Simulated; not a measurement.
## LiBr (001) on SrNbO3(001): work function and capacitance

How does LiBr (001) on SrNbO3(001) act as a gate dielectric or work-function layer?

Main program and level: unnamed code; plane-wave DFT, PBE-D3(BJ), built-in PAW.

Report form: the programs' logs are mostly left out.

## (1) The starting structure

The cell holds 15 atoms: 3 Sr, 9 O and 3 Nb. Cell: a = 3.889 Å, b = 3.889 Å, c = 28.320 Å, α = 90.0°, β = 90.0°, γ = 90.0°. Vacuum lies along c.

## (2) The bare metal

The metal alone, strained to the film's lattice, gives the work function from which the change is counted. The dipole correction removes the false field that a one-sided slab makes across the periodic vacuum, so each face gets a flat vacuum level of its own.

The input, input.yaml:

```yaml
crystal:
  lattice:
    - [3.8890873, 0.0, 0.0]
    - [0.0, 3.8890873, 0.0]
    - [0.0, 0.0, 28.3197398802]
  atoms:
    - { symbol: Sr, position: [0.0, 0.0, 0.3177995292] }
    - { symbol: O, position: [0.5, 0.5, 0.3177995292] }
    - { symbol: Nb, position: [0.5, 0.5, 0.3906797175] }
    - { symbol: O, position: [0.0, 0.5, 0.3906797175] }
    - { symbol: O, position: [0.5, 0.0, 0.3906797175] }
    - { symbol: Sr, position: [0.0, 0.0, 0.4635599058] }
    - { symbol: O, position: [0.5, 0.5, 0.4635599058] }
    - { symbol: Nb, position: [0.5, 0.5, 0.5364400942] }
    - { symbol: O, position: [0.0, 0.5, 0.5364400942] }
    - { symbol: O, position: [0.5, 0.0, 0.5364400942] }
    - { symbol: Sr, position: [0.0, 0.0, 0.6093202825] }
    - { symbol: O, position: [0.5, 0.5, 0.6093202825] }
    - { symbol: Nb, position: [0.5, 0.5, 0.6822004708] }
    - { symbol: O, position: [0.0, 0.5, 0.6822004708] }
    - { symbol: O, position: [0.5, 0.0, 0.6822004708] }
kpoints:
  mp_grid: { grid: [10, 10, 1] }
hamiltonian:
  xc: pbe
  dispersion: d3bj
scf:
  occupations: { method: fermi_dirac, width: 0.1 }
  convergence: { dr2_threshold: 1.0e-09 }
efield:
  axis: 3
  dipole_correction: true
  ramp_position: 0.97
  ramp_width: 0.06
relax:
  f_tol: 0.01
  max_steps: 90
  constraints: [{ sites: [0, 1, 2, 3, 4, 5, 6] }]
output:
  write_potential: true
  write_density: true
  volumetric_format: npy
```

On the command line:

```bash
$ dft run input.yaml --threads 4 --pin off --max-ram 12288MiB --backend cpu --events-out ev --progress --plain --runs-dir out
```

Elapsed: 1.8 min, on 4 threads of Arm Neoverse V1, shared host; peak memory 1.3 GiB.

This run has no spin polarisation although its electron count is odd.

Step by step:

```
step  energy less that of the first step (eV)  largest force component (eV/Å)
   1                                   0.0000                          1.8090
   2                                  -0.0597                          0.5711
   3                                  -0.0957                          0.0953
   4                                  -0.0972                          0.0761
   5                                  -0.0977                          0.0055
```

Forces are held to the 8 operations that the run works with; a distortion that breaks them can't arise in this run.

The atoms that moved most (Å):

```
atom     dx     dy      dz  length
Nb13  0.000  0.000  -0.102   0.102
Sr11  0.000  0.000   0.061   0.061
 O15  0.000  0.000  -0.032   0.032
 O14  0.000  0.000  -0.032   0.032
 Nb8  0.000  0.000  -0.011   0.011
 O12  0.000  0.000  -0.009   0.009
 O10  0.000  0.000  -0.006   0.006
  O9  0.000  0.000  -0.006   0.006
```

Numbers from this step:

| Quantity | Value |
| --- | --- |
| energy at zero smearing | -29416.9543 eV |
| work function, upper face | 1.996 eV |
| work function, lower face | 2.282 eV |
| dipole along the normal | 0.02390 e·Å |
| step between the vacuum levels | -0.2859 eV |

Running mean over 4.128 and then 2.75 Å of the planar mean; the ramp of the sawtooth is left out. Electron's electrostatic potential energy less the Fermi level against z:

```csv
z (Å),electron's electrostatic potential energy less the Fermi level (eV)
4,2.18
5,1.93
6,0.729
7,-1.55
8,-4.55
9,-7.46
10,-9.59
11,-10.5
12,-10.6
13,-10.6
14,-10.6
15,-10.5
16,-10.6
17,-10.6
18,-10.1
19,-8.05
20,-5.28
21,-1.92
22,0.442
23,1.81
24,1.98
25,2.00
```

The relaxation took 5 steps and lowered the energy by 0.098 eV; the largest force on the free atoms ends at 0.0055 eV/Å.

The work function of the upper face is 2.00 eV.

## (3) Film on the metal, relaxed, 17 atoms, units 1

System of this step: 1 unit of LiBr (001) on SrNbO3(001). The cell holds 17 atoms: 3 Sr, 9 O, 3 Nb, 1 Li and 1 Br. Its edges and angles: a = 3.889 Å, b = 3.889 Å, c = 31.386 Å, α = 90.0°, β = 90.0°, γ = 90.0°. Regions: metal, 15 atoms (3 Sr, 9 O and 3 Nb); film, 2 atoms (1 Li and 1 Br). Vacuum lies along c.

The structure is relaxed first, because levels and dipoles at a surface follow the positions of the outer atoms.

input.yaml, the sections that differ from step 2:

```yaml
crystal:
  lattice:
    - [3.8890873, 0.0, 0.0]
    - [0.0, 3.8890873, 0.0]
    - [0.0, 0.0, 31.3857398802]
  atoms:
    - { symbol: Sr, position: [0.0, 0.0, 0.2867544316] }
    - { symbol: O, position: [0.5, 0.5, 0.2867544316] }
    - { symbol: Nb, position: [0.5, 0.5, 0.3525151237] }
    - { symbol: O, position: [0.0, 0.5, 0.3525151237] }
    - { symbol: O, position: [0.5, 0.0, 0.3525151237] }
    - { symbol: Sr, position: [0.0, 0.0, 0.4182758158] }
    - { symbol: O, position: [0.5, 0.5, 0.4182758158] }
    - { symbol: Nb, position: [0.5, 0.5, 0.4840365079] }
    - { symbol: O, position: [0.0, 0.5, 0.4840365079] }
    - { symbol: O, position: [0.5, 0.0, 0.4840365079] }
    - { symbol: Sr, position: [0.0, 0.0, 0.5497971999] }
    - { symbol: O, position: [0.5, 0.5, 0.5497971999] }
    - { symbol: Nb, position: [0.5, 0.5, 0.615557892] }
    - { symbol: O, position: [0.0, 0.5, 0.615557892] }
    - { symbol: O, position: [0.5, 0.0, 0.615557892] }
    - { symbol: Li, position: [0.5, 0.5, 0.7132455684] }
    - { symbol: Br, position: [0.0, 0.0, 0.7132455684] }
# kpoints, hamiltonian, scf, efield, relax, output: as in step 2
```

Run time: 3.6 min. Hardware: 4 threads; peak memory 1.4 GiB.

Step by step:

```
step  energy less that of the first step (eV)  largest force component (eV/Å)
   1                                   0.0000                          1.8593
   2                                  -0.1735                          0.4792
   3                                  -0.2174                          0.2884
   4                                  -0.2278                          0.2744
   5                                  -0.2347                          0.0708
   6                                  -0.2366                          0.0352
   7                                  -0.2367                          0.0125
   8                                  -0.2368                          0.0037
```

Forces are held to the 8 operations that the run works with; a distortion that breaks them can't arise in this run.

The atoms that moved most (Å):

| atom | dx | dy | dz | length |
| --- | --- | --- | --- | --- |
| Li16 | 0.000 | 0.000 | 0.670 | 0.670 |
| Br17 | 0.000 | 0.000 | 0.572 | 0.572 |
| Nb13 | 0.000 | 0.000 | -0.102 | 0.102 |
| Sr11 | 0.000 | 0.000 | 0.076 | 0.076 |
| O15 | 0.000 | 0.000 | -0.043 | 0.043 |
| O14 | 0.000 | 0.000 | -0.043 | 0.043 |
| O12 | 0.000 | 0.000 | -0.012 | 0.012 |
| Nb8 | 0.000 | 0.000 | -0.010 | 0.010 |

Numbers from this step:

```yaml
energy_at_zero_smearing: -32407.9687 eV
work_function_upper_face: 2.245 eV
work_function_lower_face: 2.281 eV
dipole_along_the_normal: 0.003051 e·Å
step_between_the_vacuum_levels: -0.03628 eV
```

Running mean over 4.128 and then 2.75 Å of the planar mean; the ramp of the sawtooth is left out. Electron's electrostatic potential energy less the Fermi level against z:

```csv
z (Å),electron's electrostatic potential energy less the Fermi level (eV)
3.5,2.22
4.0,2.18
4.5,2.09
5.0,1.93
5.5,1.54
6.0,0.729
6.5,-0.357
7.0,-1.55
7.5,-2.92
8.0,-4.56
8.5,-6.16
9.0,-7.46
9.5,-8.59
10.0,-9.59
10.5,-10.3
11.0,-10.5
11.5,-10.6
12.0,-10.6
12.5,-10.6
13.0,-10.6
13.5,-10.6
14.0,-10.5
14.5,-10.5
15.0,-10.5
15.5,-10.5
16.0,-10.6
16.5,-10.6
17.0,-10.6
17.5,-10.5
18.0,-10.1
18.5,-9.17
19.0,-8.05
19.5,-7.01
20.0,-6.02
20.5,-5.00
21.0,-4.20
21.5,-3.73
22.0,-3.35
22.5,-2.92
23.0,-2.56
23.5,-2.28
24.0,-1.79
24.5,-1.05
25.0,-0.226
25.5,0.610
26.0,1.38
26.5,1.92
27.0,2.16
27.5,2.22
28.0,2.24
```

The relaxation took 8 steps and lowered the energy by 0.24 eV; the largest force on the free atoms ends at 0.0037 eV/Å.

The work function is now 2.24 eV, +0.25 eV from the bare metal.

## (4) Single point, 17 atoms, units 1, field 0.1 V/Å

A sawtooth potential applies the field, turning back in the middle of the vacuum. With the dipole correction the typed value is the field outside the slab. The induced dipole is small, so the SCF threshold is tight.

The input, input.yaml:

```yaml
crystal:
  lattice:
    - [3.8890873, 0.0, 0.0]
    - [0.0, 3.8890873, 0.0]
    - [0.0, 0.0, 31.3857398802]
  atoms:
    - { symbol: Sr, position: [0.0, 0.0, 0.2867544316] }
    - { symbol: O, position: [0.5, 0.5, 0.2867544316] }
    - { symbol: Nb, position: [0.5, 0.5, 0.3525151237] }
    - { symbol: O, position: [0.0, 0.5, 0.3525151237] }
    - { symbol: O, position: [0.5, 0.0, 0.3525151237] }
    - { symbol: Sr, position: [0.0, 0.0, 0.4182758158] }
    - { symbol: O, position: [0.5, 0.5, 0.4182758158] }
    - { symbol: Nb, position: [0.5, 0.5, 0.4837329811] }
    - { symbol: O, position: [0.0, 0.5, 0.4837898207] }
    - { symbol: O, position: [0.5, 0.0, 0.4837898207] }
    - { symbol: Sr, position: [0.0, 0.0, 0.5522233059] }
    - { symbol: O, position: [0.5, 0.5, 0.5494101203] }
    - { symbol: Nb, position: [0.5, 0.5, 0.6123132595] }
    - { symbol: O, position: [0.0, 0.5, 0.6141729053] }
    - { symbol: O, position: [0.5, 0.0, 0.6141729053] }
    - { symbol: Li, position: [0.5, 0.5, 0.7345882207] }
    - { symbol: Br, position: [0.0, 0.0, 0.7314779644] }
kpoints:
  mp_grid: { grid: [10, 10, 1] }
hamiltonian:
  xc: pbe
  dispersion: d3bj
scf:
  occupations: { method: fermi_dirac, width: 0.1 }
  convergence: { dr2_threshold: 1.0e-10 }
efield:
  axis: 3
  dipole_correction: true
  ramp_position: 0.97
  ramp_width: 0.06
  amplitude: 0.1
output:
  write_potential: true
  write_density: true
  volumetric_format: npy
```

Wall time 84 s (4 threads); peak memory 1.6 GiB; 5.4 min of CPU time.

This step gave:

```
energy at zero smearing : -32407.9758 eV
dipole along the normal : 0.1622 e·Å
```

The dipole is 0.162 e·Å.

## (5) Single point, 17 atoms, units 1, field -0.1 V/Å

input.yaml: that of step 4 with these lines changed.

```diff
@@ -36,3 +36,3 @@
   ramp_width: 0.06
-  amplitude: 0.1
+  amplitude: -0.1
 output:
```

Run time: 83 s. Hardware: 4 threads; peak memory 1.6 GiB; 5.4 min of CPU time.

This step gave:

```yaml
energy_at_zero_smearing: -32407.9742 eV
dipole_along_the_normal: -0.1565 e·Å
```

The dipole is -0.156 e·Å.

## (6) Film on the metal, relaxed, 19 atoms, units 2

System of this step: 2 units of LiBr (001) on SrNbO3(001). The cell holds 19 atoms: 3 Sr, 9 O, 3 Nb, 2 Li and 2 Br. Its edges and angles: a = 3.889 Å, b = 3.889 Å, c = 34.136 Å, α = 90.0°, β = 90.0°, γ = 90.0°. Regions: metal, 15 atoms (3 Sr, 9 O and 3 Nb); film, 4 atoms (2 Li and 2 Br). Vacuum lies along c.

The next thickness, treated alike, to see whether the work function has settled and what the added layers screen.

The input, input.yaml:

```yaml
crystal:
  lattice:
    - [3.8890873, 0.0, 0.0]
    - [0.0, 3.8890873, 0.0]
    - [0.0, 0.0, 34.1357398802]
  atoms:
    - { symbol: Sr, position: [0.0, 0.0, 0.2636532863] }
    - { symbol: O, position: [0.5, 0.5, 0.2636532863] }
    - { symbol: Nb, position: [0.5, 0.5, 0.3241162493] }
    - { symbol: O, position: [0.0, 0.5, 0.3241162493] }
    - { symbol: O, position: [0.5, 0.0, 0.3241162493] }
    - { symbol: Sr, position: [0.0, 0.0, 0.3845792122] }
    - { symbol: O, position: [0.5, 0.5, 0.3845792122] }
    - { symbol: Nb, position: [0.5, 0.5, 0.4450421752] }
    - { symbol: O, position: [0.0, 0.5, 0.4450421752] }
    - { symbol: O, position: [0.5, 0.0, 0.4450421752] }
    - { symbol: Sr, position: [0.0, 0.0, 0.5055051382] }
    - { symbol: O, position: [0.5, 0.5, 0.5055051382] }
    - { symbol: Nb, position: [0.5, 0.5, 0.5659681011] }
    - { symbol: O, position: [0.0, 0.5, 0.5659681011] }
    - { symbol: O, position: [0.5, 0.0, 0.5659681011] }
    - { symbol: Li, position: [0.5, 0.5, 0.6557859873] }
    - { symbol: Br, position: [0.0, 0.0, 0.6557859873] }
    - { symbol: Li, position: [0.0, 0.0, 0.7363467137] }
    - { symbol: Br, position: [0.5, 0.5, 0.7363467137] }
kpoints:
  mp_grid: { grid: [10, 10, 1] }
hamiltonian:
  xc: pbe
  dispersion: d3bj
scf:
  occupations: { method: fermi_dirac, width: 0.1 }
  convergence: { dr2_threshold: 1.0e-09 }
efield:
  axis: 3
  dipole_correction: true
  ramp_position: 0.97
  ramp_width: 0.06
relax:
  f_tol: 0.01
  max_steps: 90
  constraints: [{ sites: [0, 1, 2, 3, 4, 5, 6] }]
output:
  dos: { projected: true, e_range: [-8, 6] }
  bader: true
  write_potential: true
  write_density: true
  volumetric_format: npy
  elf: true
```

It took 5.3 min on 4 threads; peak memory 1.8 GiB; 21 min of CPU time.

Step by step:

| step | energy less that of the first step (eV) | largest force component (eV/Å) |
| --- | --- | --- |
| 1 | 0.0000 | 1.8821 |
| 2 | -0.2626 | 0.4609 |
| 3 | -0.3416 | 0.1303 |
| 4 | -0.3560 | 0.0775 |
| 5 | -0.3583 | 0.0516 |
| 6 | -0.3577 | 0.1592 |
| 7 | -0.3587 | 0.0056 |
| 8 | -0.3588 | 0.0033 |

Relaxation step 6 was tried and not accepted.

The run keeps the 8 symmetry operations that it works with, so distortions that break them were not tested.

The atoms that moved most (Å):

```
atom     dx     dy      dz  length
Li16  0.000  0.000   0.656   0.656
Br19  0.000  0.000   0.423   0.423
Br17  0.000  0.000   0.252   0.252
Nb13  0.000  0.000  -0.102   0.102
Sr11  0.000  0.000   0.077   0.077
Li18  0.000  0.000   0.047   0.047
 O15  0.000  0.000  -0.045   0.045
 O14  0.000  0.000  -0.045   0.045
```

Final coordinates:

```cif
data_structure
_symmetry_space_group_name_H-M 'P 1'
_symmetry_Int_Tables_number 1
_cell_length_a 3.8891
_cell_length_b 3.8891
_cell_length_c 34.1357
_cell_angle_alpha 90.000
_cell_angle_beta 90.000
_cell_angle_gamma 90.000
_cell_volume 516.30
loop_
_atom_site_label
_atom_site_type_symbol
_atom_site_fract_x
_atom_site_fract_y
_atom_site_fract_z
_atom_site_occupancy
Sr1 Sr 0.00000 0.00000 0.26365 1
O2 O 0.50000 0.50000 0.26365 1
Nb3 Nb 0.50000 0.50000 0.32412 1
O4 O 0.00000 0.50000 0.32412 1
O5 O 0.50000 0.00000 0.32412 1
Sr6 Sr 0.00000 0.00000 0.38458 1
O7 O 0.50000 0.50000 0.38458 1
Nb8 Nb 0.50000 0.50000 0.44477 1
O9 O 0.00000 0.50000 0.44481 1
O10 O 0.50000 0.00000 0.44481 1
Sr11 Sr 0.00000 0.00000 0.50775 1
O12 O 0.50000 0.50000 0.50514 1
Nb13 Nb 0.50000 0.50000 0.56298 1
O14 O 0.00000 0.50000 0.56466 1
O15 O 0.50000 0.00000 0.56466 1
Li16 Li 0.50000 0.50000 0.67500 1
Br17 Br 0.00000 0.00000 0.66317 1
Li18 Li 0.00000 0.00000 0.73773 1
Br19 Br 0.50000 0.50000 0.74874 1
```

Numbers from this step:

| Quantity | Value |
| --- | --- |
| energy at zero smearing | -35399.5782 eV |
| work function, upper face | 2.406 eV |
| work function, lower face | 2.280 eV |
| dipole along the normal | -0.01047 e·Å |
| step between the vacuum levels | 0.1257 eV |

The density of states has structure finer than the step of the table below, so its rows give means over 0.25 eV, whole bins alone (the curve runs from -8 to 2 eV). Peaks (eV: height): -7.650: 30.8, -6.490: 23.3, -5.090: 25.9, -5.020: 31.3, -4.600: 29.8, -4.490: 28.6, -3.930: 23.1.

Density of states against energy, zero at the Fermi level; means over each step:

```csv
energy (eV),density of states (states/eV a cell)
-7.75,13.5
-7.50,10.5
-7.25,10.8
-7.00,10.4
-6.75,14.0
-6.50,20.1
-6.25,16.0
-6.00,12.9
-5.75,11.8
-5.50,13.2
-5.25,14.8
-5.00,22.6
-4.75,19.2
-4.50,23.5
-4.25,13.9
-4.00,14.1
-3.75,4.50
-3.50,0.825
-3.25,0.595
-3.00,0.00312
-2.75,0
-2.50,0
-2.25,0
-2.00,0
-1.75,0
-1.50,0
-1.25,0.0131
-1.00,0.900
-0.75,2.88
-0.50,2.25
-0.25,2.56
0.00,5.71
0.25,5.77
0.50,6.65
0.75,10.2
1.00,9.06
1.25,8.53
1.50,9.28
1.75,11.5
```

Projected DOS per atom over height of the atomic layer and energy from the Fermi level. Layers: SrO NbO2 SrO NbO2 SrO NbO2 LiBr LiBr from below.

Ten even steps from '0' (0.00 states/eV) to '9' (2.43 states/eV), each cell a mean:
```
03030300
12020200
12021300
11010200
01010200
00010100
00000000
00000000
00000000
00000000
00000000
00000000
40000100
92221400
52243565
13532467
03131344
03221322
04234455
04242300
04132200
03233200
```
Columns: height of the atomic layer (Å) from 9 to 25.4 (not evenly spaced); rows upwards: energy from the Fermi level (eV) from -7.95 to 1.95.

Valence density in the ca plane at fractional y = 0.500, with atoms of O and Nb and Li and Br within 0.2 Å of it. It is the smooth field of the valence electrons, not physical close to the nuclei.

Ten even steps from '0' (0.0 e/Å³) to '9' (7.0 e/Å³), each cell a mean:
```
04761000000026730000000157400000000000000000
01210000000002210000000012100000000000000000
01110000000001100000000011100000000000000011
14652013420025530024310255300000000110001111
26674127961157651159721476610000002960001100
15763015741147741147621367510000001530001101
02321001110013310011100133200000000000000111
00110000000001100000000011000000000000000000
02431000000014410000000134200000000000000000
15972000000038930000000279510000000000000000
```
Columns run along c (16.0 Å, from fractional 0.30 to 0.77 of the cell), rows up along a (3.9 Å). Atoms in or near the plane, at fractional coordinates: Nb at (0.32, 0.50), O at (0.32, 0.00), O at (0.38, 0.50), Nb at (0.44, 0.50), O at (0.44, 0.00), O at (0.51, 0.50), Nb at (0.56, 0.50), O at (0.56, 0.00), Li at (0.67, 0.50), Br at (0.75, 0.50).

Electrostatic potential energy in the ca plane at fractional y = 0.500, with atoms of O and Nb and Li and Br within 0.2 Å of it. With pseudopotentials it is smooth inside the atoms' cores, unlike the true potential.

Ten even steps from '0' (-75 eV) to '9' (7 eV), each cell a mean:
```
96448999999974469999999844599999999999999999
98789999999997799999999987899999999999999999
87668999999976679999999866789999999999999877
73125896579741147975688521378999997678997312
51003774248620016852377200158999986458995100
61004885458730027864477300268999987568996100
85347898899864468998898644589999998889998645
98889999999988889999999988899999999999999999
97569999999985589999999965799999999999999999
95237999999963369999999742599999999999999999
```
Columns run along c (16.0 Å, from fractional 0.30 to 0.77 of the cell; values clipped at the 3rd and 97th percentile), rows up along a (3.9 Å). Atoms in or near the plane, at fractional coordinates: Nb at (0.32, 0.50), O at (0.32, 0.00), O at (0.38, 0.50), Nb at (0.44, 0.50), O at (0.44, 0.00), O at (0.51, 0.50), Nb at (0.56, 0.50), O at (0.56, 0.00), Li at (0.67, 0.50), Br at (0.75, 0.50).

ELF in the ca plane at fractional y = 0.500, with atoms of O and Nb and Li and Br within 0.2 Å of it. It is the smooth field of the valence electrons, not physical close to the nuclei.

Ten even steps from '0' (0.00 × 1e-1) to '9' (9.76 × 1e-1), each cell a mean:
```
76773000026767852000000000011221100000000000
66641122113666531000000000146776531000000000
33211466411333210000000001578888864200000000
77742788734777510000005512788448875310000000
52653854745626720000059942785005986310000000
75752766734757620000039922786116975310000000
56521688622565310000001102688788874210000000
33321244211333321000000000367888753100000000
88862000025788751000000000024554310000000000
64774000037746862000000000000000000000000000
```
Columns run along c (16.0 Å, from fractional 0.43 to 0.90 of the cell), rows up along a (3.9 Å). Atoms in or near the plane, at fractional coordinates: Nb at (0.44, 0.50), O at (0.44, 0.00), O at (0.51, 0.50), Nb at (0.56, 0.50), O at (0.56, 0.00), Li at (0.67, 0.50), Br at (0.75, 0.50).

The relaxation took 8 steps and lowered the energy by 0.36 eV; the largest force on the free atoms ends at 0.0033 eV/Å.

The work function is now 2.41 eV, +0.41 eV from the bare metal.

[end of part 1 of 2]

[Logs are printed without paths, hosts, clocks, repeated set-up lines and the standing remarks that a program may print on its own settings, such as how far it seeks lower states.]

[Hosts, paths, dates, database ids (printed as entryN), source tags and the programs' standing remarks are cut or masked in the printed files.]

[Maps of the electrostatic potential energy from the program leave out the sawtooth potential of an applied field or a dipole correction, so their vacuum need not be flat; planar profiles and work functions include it.]
